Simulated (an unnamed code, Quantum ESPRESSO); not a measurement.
# Complex bands of BaTiO3, cubic perovskite type, lattice constant set to 3.969 Å, part 3 of 4

How good a tunnel barrier is BaTiO3, cubic perovskite type, lattice constant set to 3.969 Å?

Quantum ESPRESSO 7.5; plane-wave DFT, LDA, PseudoDojo norm-conserving pseudopotentials; cross-check by the unnamed code with PAW datasets.

So far. Step 2 (Self-consistent run): The run needed 14 iterations to bring the estimated error under 1e-09 Ry.

## Step 3: Complex bands with pwcond.x (continued)

Level of this step: complex band structure by pwcond; plane-wave DFT, LDA, PseudoDojo norm-conserving pseudopotentials (Quantum ESPRESSO).

K across = (1/4, 0) in the cell's reciprocal vectors; values within 0.0025 1/Å of each other count once, columns are sorted by size at each energy, a dash where no further value was kept. Table of Im kz of the slowest decaying states by energy, zero at the highest filled level of the SCF mesh:

```csv
energy (eV),decay 1 (Å⁻¹),decay 2 (Å⁻¹),decay 3 (Å⁻¹)
-2.04,0.235,0.313,0.614
-1.87,0.237,0.276,0.598
-1.53,0.095,0.198,0.48
-1.36,0.115,0.133,0.156
-1.02,0.035,0.047,0.11
-0.85,0.135,0.245,0.301
-0.68,0.126,0.269,0.329
-0.34,0.121,0.195,0.386
-0.17,0.124,0.174,0.301
0.00,0.197,0.205,0.366
0.17,0.228,0.233,0.421
0.34,0.245,0.252,0.437
0.68,0.261,0.27,0.451
0.85,0.256,0.279,0.454
1.02,0.246,0.286,0.454
1.36,0.207,0.296,0.447
1.53,0.175,0.299,0.44
1.87,0.303,0.417,0.584
2.04,0.303,0.4,0.591
2.21,0.303,0.379,0.597
2.55,0.309,0.607,0.673
2.72,0.231,0.344,0.597
3.06,0.249,0.406,0.418
3.23,0.243,0.419,0.581
3.57,0.215,0.429,0.586
3.74,0.115,0.195,0.429
3.91,0.152,0.167,0.199
4.25,0.034,0.268,0.297
4.42,0.304,0.332,0.401
4.76,0.354,0.371,0.388
4.93,0.351,0.364,0.412
```

## Step 4: Complex band structure, with nz1 = 3

How much does a setting matter? One run is repeated with a change.

The input, cbs.w.in:

```
&inputcond
  outdir = './out'
  prefixl = 'scf'
  band_file = 'cbs.w'
  ikind = 0
  ewind = 4.0
  epsproj = 1e-05
  nz1 = 3
  energy0 = 4.93
  denergy = -0.17
/
4
  0.00000000 0.00000000 1.00000000
  0.50000000 0.00000000 1.00000000
  0.50000000 0.50000000 1.00000000
  0.25000000 0.00000000 1.00000000
42
```

Started as:

```sh
> OMP_NUM_THREADS=1 mpirun -n 2 pwcond.x -in cbs.w.in > cbs.w.out
```

The log of the run:

```text
[banner, memory and clock lines left out]
Program PWCOND v.7.5 starts
[citation notice left out]

[...]
./out/scf.save/

     IMPORTANT: XC functional enforced from input :
     Exchange-correlation= PW
                           (   1   4   0   0   0   0   0)
     Any further DFT definition will be discarded
     Please, verify this is what you really want

     Check: negative core charge=   -0.000002
     Reading collected, re-writing distributed wavefunctions

===== INPUT FILE containing the left lead =====

     GEOMETRY:

     lattice parameter (alat)  =       7.5003  a.u.
     the volume                =     421.9295 (a.u.)^3
     the cross section         =      56.2548 (a.u.)^2
     l of the unit cell        =       1.0000 (alat)
     number of atoms/cell      =            5
     number of atomic types    =            3

     crystal axes: (cart. coord. in units of alat)
               a(1) = (  1.0000  0.0000  0.0000 )
               a(2) = (  0.0000  1.0000  0.0000 )
               a(3) = (  0.0000  0.0000  1.0000 )

   Cartesian axes

     site n.     atom                  positions (alat units)
          1        Ba     tau(  1)=(  0.0000  0.0000  1.0000  )
          2        O      tau(  2)=(  0.5000  0.5000  1.0000  )
          3        Ti     tau(  3)=(  0.5000  0.5000  0.5000  )
          4        O      tau(  4)=(  0.5000  0.0000  0.5000  )
          5        O      tau(  5)=(  0.0000  0.5000  0.5000  )

     nr1s                      =           45
     nr2s                      =           45
     nr3s                      =           45
     nr1sx                     =           45
     nr2sx                     =           45
     nr3sx                     =           45
     nr1                       =           45
     nr2                       =           45
     nr3                       =           45
     nr1x                      =           45
     nr2x                      =           45
     nr3x                      =           45

 _______________________________
  Radii of nonlocal spheres:

     type       ibeta     ang. mom.          radius (alat units)
       Ba         1         0                    0.2813
       Ba         2         0                    0.2853
       Ba         3         1                    0.2533
       Ba         4         1                    0.2573
       Ba         5         2                    0.2880
       Ba         6         2                    0.2920
       O          1         0                    0.1787
       O          2         0                    0.1800
       O          3         1                    0.1920
       O          4         1                    0.1933
       O          5         2                    0.1813
       Ti         1         0                    0.1773
       Ti         2         0                    0.1800
       Ti         3         1                    0.1720
       Ti         4         1                    0.1760
       Ti         5         2                    0.2200
       Ti         6         2                    0.2227
----- General information -----

----- Complex band structure calculation -----

     nrx                       =           45
     nry                       =           45
     nz1                       =            3

     energy0               =         4.9E+00
     denergy               =        -1.7E-01
     nenergy               =         42
     ecut2d                =         7.6E+01
     ewind                 =         4.0E+00
     epsproj               =         1.0E-05

     number of k_|| points=    4
                       cryst. coord.
        k(    1) = (   0.0000000   0.0000000), wk =   0.2500000
        k(    2) = (   0.5000000   0.0000000), wk =   0.2500000
        k(    3) = (   0.5000000   0.5000000), wk =   0.2500000
        k(    4) = (   0.2500000   0.0000000), wk =   0.2500000
----- Information about left lead -----

     nocros                   =           31
     noins                    =           44
     norb                     =          106
     norbf                    =          106
     nrz                      =           45

      iorb      type   ibeta   ang. mom.   m       position (alat)
        1        1       1        0        1   taunew(   1)=(  0.0000  0.0000  0.0000)
        2        1       2        0        1   taunew(   2)=(  0.0000  0.0000  0.0000)
[...]
106        2       5        2        5   taunew( 106)=(  0.5000  0.5000  1.0000)
 ngper, shell number =          341          47
 ngper, n2d =          341         120
---  E-Ef =    4.9300000  k =    0.0000000   0.0000000
---  ie =          1  ik =          1
 Nchannels of the left tip =            1
 Right moving states:
   k1(2pi/a)   k2(2pi/a)   E-Ef (eV)
   0.1611877  -0.0000000   4.9300000
 Left moving states:
   k1(2pi/a)   k2(2pi/a)   E-Ef (eV)
  -0.1611877  -0.0000000   4.9300000

---  E-Ef =    4.7600000  k =    0.0000000   0.0000000
---  ie =          2  ik =          1
 Nchannels of the left tip =            1
 Right moving states:
   k1(2pi/a)   k2(2pi/a)   E-Ef (eV)
   0.1345871  -0.0000000   4.7600000
 Left moving states:
   k1(2pi/a)   k2(2pi/a)   E-Ef (eV)
  -0.1345871  -0.0000000   4.7600000
[... further energies and points left out ...]
---  E-Ef =   -1.8700000  k =    0.2500000   0.0000000
---  ie =         41  ik =          4
 Nchannels of the left tip =            2
 Right moving states:
   k1(2pi/a)   k2(2pi/a)   E-Ef (eV)
  -0.0635035   0.0000000  -1.8700000
  -0.2011073   0.0000000  -1.8700000
 Left moving states:
   k1(2pi/a)   k2(2pi/a)   E-Ef (eV)
   0.0635035   0.0000000  -1.8700000
   0.2011073   0.0000000  -1.8700000

---  E-Ef =   -2.0400000  k =    0.2500000   0.0000000
---  ie =         42  ik =          4
 Nchannels of the left tip =            2
 Right moving states:
   k1(2pi/a)   k2(2pi/a)   E-Ef (eV)
  -0.1002434   0.0000000  -2.0400000
  -0.2549960   0.0000000  -2.0400000
 Left moving states:
   k1(2pi/a)   k2(2pi/a)   E-Ef (eV)
   0.1002434   0.0000000  -2.0400000
   0.2549960   0.0000000  -2.0400000

[...]
```

The changed values were drawn from a wide range, not chosen for quality; the comparison shows what they did here together.

Beside the run it was changed from:

| quantity | this run | unchanged run | difference |
| --- | --- | --- | --- |
| peak of the smallest κ at the zone centre (Å⁻¹) | 0.232 | 0.232 | 0 |
| peak of the smallest κ at (1/2, 0) (Å⁻¹) | 0.279 | 0.279 | 0 |
| peak of the smallest κ at (1/2, 1/2) (Å⁻¹) | 0.34 | 0.34 | 0 |

The physical values in this table stay within 0.05 %.

## Step 5: Complex bands with pwcond.x, with nenergy = 0

Another try, with an input changed as a hurried user might.

The input, cbs.bad.in:

```
&inputcond
  outdir = './out'
  prefixl = 'scf'
  band_file = 'cbs.bad'
  ikind = 0
  ewind = 4.0
  epsproj = 1e-05
  nz1 = 7
  energy0 = 4.93
  denergy = -0.17
/
4
  0.00000000 0.00000000 1.00000000
  0.50000000 0.00000000 1.00000000
  0.50000000 0.50000000 1.00000000
  0.25000000 0.00000000 1.00000000
0
```

Started as:

```sh
> OMP_NUM_THREADS=1 mpirun -n 2 pwcond.x -in cbs.bad.in > cbs.bad.out
```

The log of the run:

```text
[banner, memory and clock lines left out]
Program PWCOND v.7.5 starts
[citation notice left out]

[...]
./out/scf.save/

     IMPORTANT: XC functional enforced from input :
     Exchange-correlation= PW
                           (   1   4   0   0   0   0   0)
     Any further DFT definition will be discarded
     Please, verify this is what you really want

     Check: negative core charge=   -0.000002
     Reading collected, re-writing distributed wavefunctions

===== INPUT FILE containing the left lead =====

     GEOMETRY:

     lattice parameter (alat)  =       7.5003  a.u.
     the volume                =     421.9295 (a.u.)^3
     the cross section         =      56.2548 (a.u.)^2
     l of the unit cell        =       1.0000 (alat)
     number of atoms/cell      =            5
     number of atomic types    =            3

     crystal axes: (cart. coord. in units of alat)
               a(1) = (  1.0000  0.0000  0.0000 )
               a(2) = (  0.0000  1.0000  0.0000 )
               a(3) = (  0.0000  0.0000  1.0000 )

   Cartesian axes

     site n.     atom                  positions (alat units)
          1        Ba     tau(  1)=(  0.0000  0.0000  1.0000  )
          2        O      tau(  2)=(  0.5000  0.5000  1.0000  )
          3        Ti     tau(  3)=(  0.5000  0.5000  0.5000  )
          4        O      tau(  4)=(  0.5000  0.0000  0.5000  )
          5        O      tau(  5)=(  0.0000  0.5000  0.5000  )

     nr1s                      =           45
     nr2s                      =           45
     nr3s                      =           45
     nr1sx                     =           45
     nr2sx                     =           45
     nr3sx                     =           45
     nr1                       =           45
     nr2                       =           45
     nr3                       =           45
     nr1x                      =           45
     nr2x                      =           45
     nr3x                      =           45

 _______________________________
  Radii of nonlocal spheres:

     type       ibeta     ang. mom.          radius (alat units)
       Ba         1         0                    0.2813
       Ba         2         0                    0.2853
       Ba         3         1                    0.2533
       Ba         4         1                    0.2573
       Ba         5         2                    0.2880
       Ba         6         2                    0.2920
       O          1         0                    0.1787
       O          2         0                    0.1800
       O          3         1                    0.1920
       O          4         1                    0.1933
       O          5         2                    0.1813
       Ti         1         0                    0.1773
       Ti         2         0                    0.1800
       Ti         3         1                    0.1720
       Ti         4         1                    0.1760
       Ti         5         2                    0.2200
       Ti         6         2                    0.2227
----- General information -----

----- Complex band structure calculation -----

     nrx                       =           45
     nry                       =           45
     nz1                       =            7

     energy0               =         4.9E+00
     denergy               =        -1.7E-01
     nenergy               =          0
     ecut2d                =         7.6E+01
     ewind                 =         4.0E+00
     epsproj               =         1.0E-05

     number of k_|| points=    4
                       cryst. coord.
        k(    1) = (   0.0000000   0.0000000), wk =   0.2500000
        k(    2) = (   0.5000000   0.0000000), wk =   0.2500000
        k(    3) = (   0.5000000   0.5000000), wk =   0.2500000
        k(    4) = (   0.2500000   0.0000000), wk =   0.2500000
----- Information about left lead -----

     nocros                   =           31
     noins                    =           44
     norb                     =          106
     norbf                    =          106
     nrz                      =           45

      iorb      type   ibeta   ang. mom.   m       position (alat)
        1        1       1        0        1   taunew(   1)=(  0.0000  0.0000  0.0000)
        2        1       2        0        1   taunew(   2)=(  0.0000  0.0000  0.0000)
[...]
106        2       5        2        5   taunew( 106)=(  0.5000  0.5000  1.0000)
 ngper, shell number =          341          47
 ngper, n2d =          341         117
 ngper, shell number =          344          72
 ngper, n2d =          344         121
 ngper, shell number =          332          37
 ngper, n2d =          332         119
 ngper, shell number =          339         127
 ngper, n2d =          339         118

[...]
```

The run finished, but its numbers are not taken as the system's. The fault: no energies.

(Continued in part 4 of 4.)

[Logs are printed without paths, hosts, clocks, repeated set-up lines and the standing remarks that a program may print on its own settings, such as how far it seeks lower states.]

[Hosts, paths, dates, database ids (printed as entryN), source tags and the programs' standing remarks are cut or masked in the printed files.]

[Maps of the electrostatic potential energy from the unnamed code leave out the sawtooth potential of an applied field or a dipole correction, so their vacuum need not be flat; planar profiles and work functions include it.]
